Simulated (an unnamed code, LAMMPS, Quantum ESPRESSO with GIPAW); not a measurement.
# From local structure to NMR parameters in P6B6O24

The model is a borophosphate glass of 36 atoms, P6B6O24, relaxed by DFT.

```csv
atom,surroundings,further,mean bond (Å),bridge angle (°)
P1,Q3,next 3 B,1.562,142
P2,Q4,"next 2 B, 2 P",1.556,134
P3,Q4,"next 3 B, 1 P",1.559,143
P4,Q4,"next 3 B, 1 P",1.539,137
P5,Q3,"next 2 B, 1 P",1.554,135
P6,Q4,"next 3 B, 1 P",1.556,132
B7,B[4],"next 2 B, 2 P",1.490,136
B8,B[4],next 4 P,1.480,137
B9,B[3],"next 1 B, 2 P",1.381,142
B10,B[3],"next 1 B, 2 P",1.383,134
B11,B[4],"next 1 B, 3 P",1.478,143
B12,B[4],"next 1 B, 3 P",1.480,133
```

**Question.** What NMR parameters does DFT with PBE give for these sites (GIPAW shieldings, PAW field gradients)?

To turn shieldings into shifts, lines fitted to measured solids are used. 31P: δ = (280.8 − σ) / 1.327, zero at 85 % H3PO4, fitted to 6 measured sites in AlPO4, BPO4, CaHPO4·2H2O, GaPO4, Li3PO4 and NH4H2PO4, with a scatter of 0.93 ppm (standard error over the points kept); 11B: δ = (94.1 − σ) / 0.982, zero at BF3·OEt2, fitted to 4 measured sites in BN, Ca(BH4)2, CaB2Si2O8 and Na2Al2B2O7, with a scatter of 0.19 ppm (standard error over the points kept). Those crystals were relaxed in atoms and cell by the unnamed code on the PAW set used for this model (soft_1). The σ that goes into the lines is σ_iso plus the shape term of a spherical sample, 7.6 ppm here. NaBH4 (an ordered model of a disordered phase, 8 ppm off the line) was left out of the boron fit. Of the shifts, all of 31P (fitted from -29.55 to 10.8 ppm) lie beyond the fitted range, where the error can exceed the scatter.

σ_iso holds no macroscopic shape term. C_Q is for 11B.

```csv
atom,σ_iso (ppm),span (ppm),δ_iso (ppm),C_Q (MHz),η_Q
P1,323.1,262.1,-37.6,-,-
P2,322.6,112.0,-37.3,-,-
P3,335.5,172.0,-46.9,-,-
P4,328.2,55.9,-41.4,-,-
P5,321.1,270.9,-36.1,-,-
P6,316.9,115.4,-32.9,-,-
B7,88.5,18.4,-2.0,0.92,0.91
B8,90.2,10.6,-3.8,-0.77,0.14
B9,80.8,50.9,5.8,1.97,0.73
B10,77.1,47.6,9.6,2.39,0.46
B11,91.2,15.4,-4.8,0.71,0.83
B12,89.7,38.2,-3.2,-1.43,0.29
```

The mean 31P shift doesn't fall clearly at every step from Q3 to Q4 here (-2.8 ppm per bridge), as the usual order would have it; the next neighbours differ from site to site, which moves the shift too. Higher coordination shields B: the mean shift drops by 11 ppm for each further neighbour. Planar BO3 has the far larger coupling (P_Q 2.3 against 1.0 MHz), which broadens its line and pulls it towards the narrow BO4 line, the more so the weaker the magnet. The shares of structural units belong to this one small cell, cooled at 20 K/ps, and are not those of a real glass; strain and the lack of motion tend to raise C_Q of tetrahedral and modifier sites. The response used a single k-point, (¼, ¼, ¼). In tests on three oxide cells of about 25 atoms that left errors of 1 to 3.5 ppm on Si and Al, under 1 ppm on B, Li and H and 5 to 12 ppm on O (r.m.s., against a shifted 2×2×2 mesh); other nuclei were not tested. Spans missed by up to 10 ppm on Si and Al and by tens of ppm on O, so none are given for anions.

Wall times in the study that this comes from, which may hold more runs than are used here (PBE, BPO4, 36 atoms), on shared hosts:

| program | run | k-mesh | cutoff | hardware | wall time |
| --- | --- | --- | --- | --- | --- |
| unnamed code | SCF and fields at the nuclei | 2×2×2 | 420 eV | 4 threads of Arm Neoverse V1 | 15 s |

Each time is that of one step. Some steps read the files of earlier runs, which need not all be listed here.

[Logs are printed without paths, hosts, clocks, repeated set-up lines and the standing remarks that a program may print on its own settings, such as how far it seeks lower states.]

[Hosts, paths, dates, database ids (printed as entryN), source tags and the programs' standing remarks are cut or masked in the printed files.]

[Where a shifted k mesh is named, it is that of the shielding runs; field gradients and relaxations by the unnamed code can have run on the unshifted mesh.]

[This study's Quantum ESPRESSO runs used a patched development version (8.0dev).]
